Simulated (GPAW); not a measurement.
**O on a C site in C monolayer: the O K absorption edge**

What would an atomic-resolution core-loss or X-ray measurement see at and around this defect? System: O on a C site in C monolayer.

Method: X-ray absorption from dipole matrix elements to empty bands, plane-wave PAW PBE, in GPAW 26.7.0.

## 1. The structure

The cell holds 18 atoms: 1 O and 17 C. Cell: a = 7.380 Å, b = 7.380 Å, c = 10.400 Å, α = 90.0°, β = 90.0°, γ = 120.0°. It derives from C. O on a C site, neutral, in a 18-site supercell of C monolayer. Vacuum lies along c.

## 2. Relaxation

Bond lengths around the absorber set the edge shape, so the atoms are relaxed before any spectrum.

Contents of relax.py:

```python
import numpy as np
from ase import Atoms
from ase.parallel import parprint, paropen
from gpaw import GPAW, PW, FermiDirac, Mixer, MixerDif, setup_paths
from ase.optimize import BFGS

atoms = Atoms('OC17',
    cell=[[7.38, 0, 0],
     [-3.69, 6.39126748, 0],
     [0, 0, 10.4]],
    scaled_positions=[[0.9976916, 0.0014556, 0.5026699],
     [0.000257, 0.3282289, 0.4941553],
     [0.3314581, 0.0020276, 0.5019896],
     [0.0035614, 0.6678992, 0.5001086],
     [0.3327847, 0.3341866, 0.4962047],
     [0.6584144, 0.9965119, 0.4994324],
     [0.3333333, 0.6666667, 0.5],
     [0.6666667, 0.3333333, 0.5],
     [0.668542, 0.6693731, 0.4995424],
     [0.223922, 0.1163042, 0.5001746],
     [0.2264948, 0.4533026, 0.5020436],
     [0.5555556, 0.1111111, 0.5],
     [0.2192733, 0.7763829, 0.4989],
     [0.5555556, 0.4444444, 0.5],
     [0.8923786, 0.1141545, 0.500018],
     [0.5508041, 0.7723481, 0.4992933],
     [0.8888889, 0.4444444, 0.5],
     [0.8887837, 0.7800624, 0.5031678]],
    pbc=True)
atoms.calc = GPAW(legacy_gpaw=True, mode=PW(450), xc='PBE', setups={},
    kpts={'size': (3, 3, 1), 'gamma': True}, occupations=FermiDirac(0.08),
    charge=0, mixer=Mixer(0.05, 8, 50), maxiter=150,
    convergence={'density': 0.0001}, txt='relax.txt')
steps = []
opt = BFGS(atoms, logfile='-')
opt.attach(lambda: steps.append([atoms.get_potential_energy(), float(np.linalg.norm(atoms.get_forces(), axis=1).max())]))
done = opt.run(fmax=0.06, steps=35)
out = dict(done=bool(done), steps=steps, frac=atoms.get_scaled_positions().tolist())
import json
with paropen('out.json', 'w') as f:
    json.dump(out, f)
```

Started as:

```
$ OMP_NUM_THREADS=1 mpirun -n 4 gpaw python relax.py
```

Numbers of over 12 decimals in the logs are rounded to 6 here.

Log:

```text
Input parameters:
  convergence: {density: 0.0001}
  kpts: {gamma: True,
         size: (3, 3, 1)}
  maxiter: 150
  mixer: {backend: pulay,
          beta: 0.05,
          method: separate,
          nmaxold: 8,
          weight: 50}
  mode: {ecut: 450.000000,
         name: pw}
  occupations: {fixmagmom: False,
                name: fermi-dirac,
                width: 0.08}
  xc: PBE

Initialize ...

[...]
17 C     0.01058   -0.00685   -0.05451
Step     Time          Energy          fmax
BFGS:    0 22:46:12     -156.813986        4.695899
BFGS:    1 22:46:34     -157.422377        1.300785
BFGS:    2 22:46:53     -157.516314        0.561813
BFGS:    3 22:47:08     -157.538300        0.281532
BFGS:    4 22:47:23     -157.544783        0.155486
BFGS:    5 22:47:34     -157.547174        0.118828
BFGS:    6 22:47:46     -157.548548        0.073592
BFGS:    7 22:47:57     -157.549040        0.055951
[key lines of the parts left out:]
Converged after 8 iterations.
Dipole moment: (6.995574, -4.278974, 0.003889) |e|*Ang
Free energy:   -157.549040
Fermi level: -0.34944
```

It took 2.2 min on 4 MPI ranks of Arm Neoverse V2, shared host; peak memory 0.29 GiB; 8.7 min of CPU time.

In 7 steps the energy fell by 735 meV (energies extrapolated to zero smearing) and the largest force to 0.056 eV/Å. Atom 18 (C; the text counts from 1, the script from 0) is among those that moved most, by 0.08 Å.

## 3. The field without a hole

The ground state comes first: it tells whether the system has a gap, which decides how the excited electron is treated.

Contents of scf.py:

```python
import numpy as np
from ase import Atoms
from ase.parallel import parprint, paropen
from gpaw import GPAW, PW, FermiDirac, Mixer, MixerDif, setup_paths
from gpaw.test import gen
setup_paths.insert(0, '.')
gen('O', name='nch1s', xcname='PBE', corehole=(1, 0, 0), write_xml=True)
from gpaw.mpi import world
world.barrier()

atoms = Atoms('OC17',
    cell=[[7.38, 0, 0],
     [-3.69, 6.39126748, 0],
     [0, 0, 10.4]],
    scaled_positions=[[0.9997038, 0.0007203, 0.5027456],
     [0.0008288, 0.3342983, 0.498743],
     [0.3322248, 0.9995749, 0.500173],
     [0.0007651, 0.6681641, 0.5002048],
     [0.3321576, 0.3342893, 0.49931],
     [0.666102, 0.9995699, 0.4996267],
     [0.3330113, 0.6673571, 0.4996069],
     [0.6663333, 0.3340491, 0.4994614],
     [0.666046, 0.6681493, 0.5002116],
     [0.2321686, 0.1168971, 0.4998373],
     [0.2225279, 0.4463493, 0.4988486],
     [0.5556797, 0.112647, 0.4998064],
     [0.2225192, 0.7778355, 0.5003626],
     [0.5556017, 0.4447163, 0.4994792],
     [0.8834875, 0.1168368, 0.4988491],
     [0.5540187, 0.7778499, 0.5000115],
     [0.8877367, 0.4446883, 0.4990289],
     [0.8834404, 0.7682506, 0.5010551]],
    pbc=True)
atoms.calc = calc = GPAW(legacy_gpaw=True, mode=PW(450), xc='PBE', setups={0: 'nch1s'},
    kpts={'size': (4, 4, 1), 'gamma': True}, occupations=FermiDirac(0.05),
    charge=0, mixer=Mixer(0.05, 8, 50), maxiter=150,
    convergence={'density': 0.0001}, txt='scf.txt')
energy = atoms.get_potential_energy() + calc.get_reference_energy()
ef = calc.get_fermi_level()
out = dict(energy=energy, fermi=ef, forces=atoms.get_forces().tolist())
parprint(f'all-electron energy {energy:.4f} eV, Fermi level {ef:.4f} eV')
ev = np.array([[calc.get_eigenvalues(k, s) for k in range(len(calc.get_ibz_k_points()))] for s in range(calc.get_number_of_spins())])
out['homo'], out['lumo'], out['counts'] = ev[ev < ef].max(), ev[ev > ef].min(), sorted(set((ev < ef).sum((0, 2)).tolist()))
out['filled'] = (ev[:, 0] < ef).sum(1).tolist()
import json
with paropen('out.json', 'w') as f:
    json.dump(out, f)
```

Started as:

```
$ OMP_NUM_THREADS=1 mpirun -n 4 gpaw python scf.py
```

Log:

```text
Input parameters:
  convergence: {density: 0.0001}
  kpts: {gamma: True,
         size: (4, 4, 1)}
  maxiter: 150
  mixer: {backend: pulay,
          beta: 0.05,
          method: separate,
          nmaxold: 8,
          weight: 50}
  mode: {ecut: 450.000000,
         name: pw}
  occupations: {fixmagmom: False,
                name: fermi-dirac,
                width: 0.05}
  setups: {0: nch1s}
  xc: PBE

Initialize ...

[... PAW data sets ...]

Reference energy: -19510.530378  # eV

Spin-paired calculation

[... convergence settings ...]
Symmetries present (total): 1
  [... symmetry matrices ...]

16 k-points: 4 x 4 x 1 Monkhorst-Pack grid + [1/8,1/8,0.000000]
10 k-points in the irreducible part of the Brillouin zone
       k-points in crystal coordinates                weights
   0:     0.00000000    0.00000000    0.00000000          1/16
   1:     0.00000000    0.25000000    0.00000000          2/16
   2:     0.00000000    0.50000000    0.00000000          1/16
   3:     0.25000000   -0.25000000    0.00000000          2/16
   4:     0.25000000    0.00000000    0.00000000          2/16
   5:     0.25000000    0.25000000    0.00000000          2/16
   6:     0.25000000    0.50000000    0.00000000          2/16
   7:     0.50000000    0.00000000    0.00000000          1/16
   8:     0.50000000    0.25000000    0.00000000          2/16
   9:     0.50000000    0.50000000    0.00000000          1/16

Wave functions: Plane wave expansion
  Cutoff energy: 450.000 eV
  Number of coefficients (min, max): 10606, 10685
  Pulay-stress correction: 0.000000 eV/Ang^3 (de/decut=0.000000)
  Using FFTW library
  Wavefunction extrapolation:
    Improved wavefunction reuse through dual PAW basis

Occupation numbers: Fermi-Dirac:
  width: 0.0500  # eV

Eigensolver
   Davidson(niter=2)

Densities:
  Coarse grid: 40*40*54 grid
  Fine grid: 80*80*108 grid
  Total Charge: 0.000000

Density mixing:
  Method: separate
  Backend: pulay
  Linear mixing parameter: 0.05
  old densities: 8
  Width of damping distribution: 1.1
  Damping of long wavelength oscillations: 50

[... Hamiltonian set-up ...]
Number of atoms: 18
Number of atomic orbitals: 72
Number of bands in calculation: 49
Number of valence electrons: 74
Bands to converge: occupied

... initialized

Initializing position-dependent things.

Density initialized from atomic densities
Creating initial wave functions:
  49 bands from LCAO basis set

             CC    CC
          C     C     C  C
           C   C C   C C   C
                 C     C     C O

Atomic positions and initial magnetic moments

Positions:
   0 O      7.375156    0.004604    5.228554    ( 0.0000,  0.0000,  0.0000)
   1 C     -1.227444    2.136590    5.186927    ( 0.0000,  0.0000,  0.0000)
   2 C     -1.236612    6.388551    5.201799    ( 0.0000,  0.0000,  0.0000)
   3 C     -2.459879    4.270415    5.202130    ( 0.0000,  0.0000,  0.0000)
   4 C      1.217796    2.136532    5.192824    ( 0.0000,  0.0000,  0.0000)
   5 C      1.227420    6.388519    5.196118    ( 0.0000,  0.0000,  0.0000)
   6 C     -0.004924    4.265258    5.195912    ( 0.0000,  0.0000,  0.0000)
[...]
15 C      1.218392    4.971447    5.200120    ( 0.0000,  0.0000,  0.0000)
  16 C      4.910597    2.842122    5.189901    ( 0.0000,  0.0000,  0.0000)
  17 C      3.684945    4.910095    5.210973    ( 0.0000,  0.0000,  0.0000)

Unit cell:
           periodic     x           y           z      points  spacing
  1. axis:    yes    7.380000    0.000000    0.000000    40     0.1598
  2. axis:    yes   -3.690000    6.391267    0.000000    40     0.1598
  3. axis:    yes    0.000000    0.000000   10.400000    54     0.1926

  Lengths:   7.380000   7.380000  10.400000
  Angles:   90.000000  90.000000 120.000000

Effective grid spacing dv^(1/3) = 0.1784

iter:   1  -166.644985
iter:   2  -165.778747   -0.60  -0.83
iter:   3  -160.356135   -1.16  -0.83
iter:   4  -158.848486   -1.76  -0.98
iter:   5  -158.044932   -1.05  -1.10
iter:   6  -158.130561   -2.11  -1.49
iter:   7  -157.551878   -2.07  -1.45
iter:   8  -157.595488   -3.30  -2.08
iter:   9  -157.527831   -3.00  -1.88
iter:  10  -157.520529   -3.53  -2.36
iter:  11  -157.520565c  -4.65  -2.96
iter:  12  -157.520475c  -4.66  -3.02
iter:  13  -157.520508c  -5.82  -3.31
iter:  14  -157.520349c  -5.26  -3.28
iter:  15  -157.520345c  -6.41  -3.78
iter:  16  -157.520345c  -6.58  -3.94
iter:  17  -157.520340c  -7.00  -4.06c
iter:  18  -157.520341c  -7.90c -4.43c

Converged after 18 iterations.

Dipole moment: (6.990356, -4.276003, 0.003885) |e|*Ang

Energy contributions relative to reference atoms: (reference = -19510.530378)

Kinetic:       +146.285399
Potential:     -145.424260
External:        +0.000000
XC:            -158.421781
Entropy (-ST):   -0.021432
Local:           +0.051017
SIC:             +0.000000
--------------------------
Free energy:   -157.531057
Extrapolated:  -157.520341

Showing only first 2 kpts
 Kpt  Band  Eigenvalues  Occupancy
  0    35     -0.95977    1.99997
  0    36     -0.94859    1.99997
  0    37     -0.94793    1.99997
  0    38      1.28110    0.00000

  1    35     -2.32814    2.00000
  1    36     -0.59128    1.96100
  1    37      0.37542    0.00000
  1    38      1.40682    0.00000

Fermi level: -0.39541

No gap
No difference between direct/indirect transitions

Forces in eV/Ang:
  0 O     0.00221   -0.00880    0.00294
  1 C    -0.02465   -0.02340   -0.00170
  2 C    -0.00475    0.01185   -0.00177
  3 C    -0.00985   -0.00168   -0.01471
  4 C     0.02113   -0.01178   -0.00649
  5 C    -0.00433    0.01832    0.00049
  6 C     0.00710   -0.00240    0.01496
[...]
15 C    -0.00912   -0.00639    0.00601
 16 C    -0.00607    0.00512    0.02426
 17 C     0.01044   -0.01223   -0.05979
Scalar-relativistic atomic PBE calculation for O (Oxygen, Z=8)
Core hole in 1s state (1s occupation: 2.0)
300 radial gridpoints.
|------------------------------------------------|
|------------------------------------------------|
[... the atom generator's iteration count ...]

Energy contributions:
-------------------------
Kinetic:      +74.889487
XC:            -8.275248
Potential:   -141.614183
-------------------------
Total:        -74.999944

state      eigenvalue         ekin         rmax
-----------------------------------------------
1s^2.0 :   -18.913699    29.145489        0.129
2s^2.0 :    -0.880545     3.220963        0.871
2p^4.0 :    -0.331818     2.539146        0.819
-----------------------------------------------
(units: Bohr and Hartree)

Generating PAW setup
Kinetic energy of the core from tauc = 58.337696
Cutoffs:
rc(s)=1.300
rc(p)=1.130
rc(d)=1.170
rc(vbar)=1.300
rc(comp)=1.260
rc(nct)=1.300

Kinetic energy of the core states: 58.290978
Charge: 0.0
Core electrons: 2.0
Valence electrons: 6.0
Pseudo-core charge: 0.000736
Shape function alpha=6.299
Pseudo-electron charge 5.680117
state    eigenvalue         norm
--------------------------------
2s(2) :    -0.880545     1.081993
*s    :     0.119455
2p(4) :    -0.331818     0.878848
*p    :     0.668182
*d    :     0.000000
--------------------------------

Diagonalizing with gridspacing h=0.050

state   all-electron     PAW
-------------------------------
2s:      -0.880545    -0.881653
2p:      -0.331818    -0.335594
*d:                    0.049820
*f:                    0.077145
-------------------------------
all-electron energy -19668.0507 eV, Fermi level -0.3954 eV
```

Wall time 41 s (4 MPI ranks); peak memory 0.3 GiB; 2.8 min of CPU time.

The mesh shows no gap, so the system is treated as a metal and the core electron is put at the Fermi level (neutral cell).

## 4. Reference energy of the cell

The photon energy needs a difference of total energies, so the cell and mesh of the coming hole run are first run without a hole.

scf.py, as its differences from that of step 3:

```diff
@@ -34,3 +34,3 @@
 atoms.calc = calc = GPAW(legacy_gpaw=True, mode=PW(450), xc='PBE', setups={0: 'nch1s'},
-    kpts={'size': (4, 4, 1), 'gamma': True}, occupations=FermiDirac(0.05),
+    kpts={'size': (4, 4, 1), 'gamma': True}, occupations=FermiDirac(0.1),
     charge=0, mixer=Mixer(0.05, 8, 50), maxiter=150,
```

Log:

```text
Input parameters:
  convergence: {density: 0.0001}
  kpts: {gamma: True,
         size: (4, 4, 1)}
  maxiter: 150
  mixer: {backend: pulay,
          beta: 0.05,
          method: separate,
          nmaxold: 8,
          weight: 50}
  mode: {ecut: 450.000000,
         name: pw}
  occupations: {fixmagmom: False,
                name: fermi-dirac,
                width: 0.1}
  setups: {0: nch1s}
  xc: PBE

[...]
2s(2) :    -0.880545     1.081993
*s    :     0.119455
2p(4) :    -0.331818     0.878848
*p    :     0.668182
*d    :     0.000000
--------------------------------

Diagonalizing with gridspacing h=0.050

state   all-electron     PAW
-------------------------------
2s:      -0.880545    -0.881653
2p:      -0.331818    -0.335594
*d:                    0.049820
*f:                    0.077145
-------------------------------
all-electron energy -19668.0605 eV, Fermi level -0.2700 eV
[key lines of the parts left out:]
Converged after 18 iterations.
Dipole moment: (6.991286, -4.276545, 0.003888) |e|*Ang
Free energy:   -157.553323
Fermi level: -0.26996
```

Elapsed: 42 s, on 4 MPI ranks; peak memory 0.3 GiB.

Reference energy: -19668.060 eV with the cores included.

(Continued in part 2 of 3.)

[Banner, clock and machine lines of the logs are left out without a mark of their own.]

[Logs are printed without paths, hosts, clocks, repeated set-up lines and the standing remarks that a program may print on its own settings, such as how far it seeks lower states.]

[Hosts, paths, dates, database ids (printed as entryN), source tags and the programs' standing remarks are cut or masked in the printed files.]

[Lists of maxima count a maximum above −3 eV only where it reaches 4 % of the highest in the window and stands out from its surroundings by 2 % of it (1.5 % where it reaches 55 %); shoulders and weaker maxima are passed over, and of the rest the first, up to two pre-edge ones and the few strongest are named.]
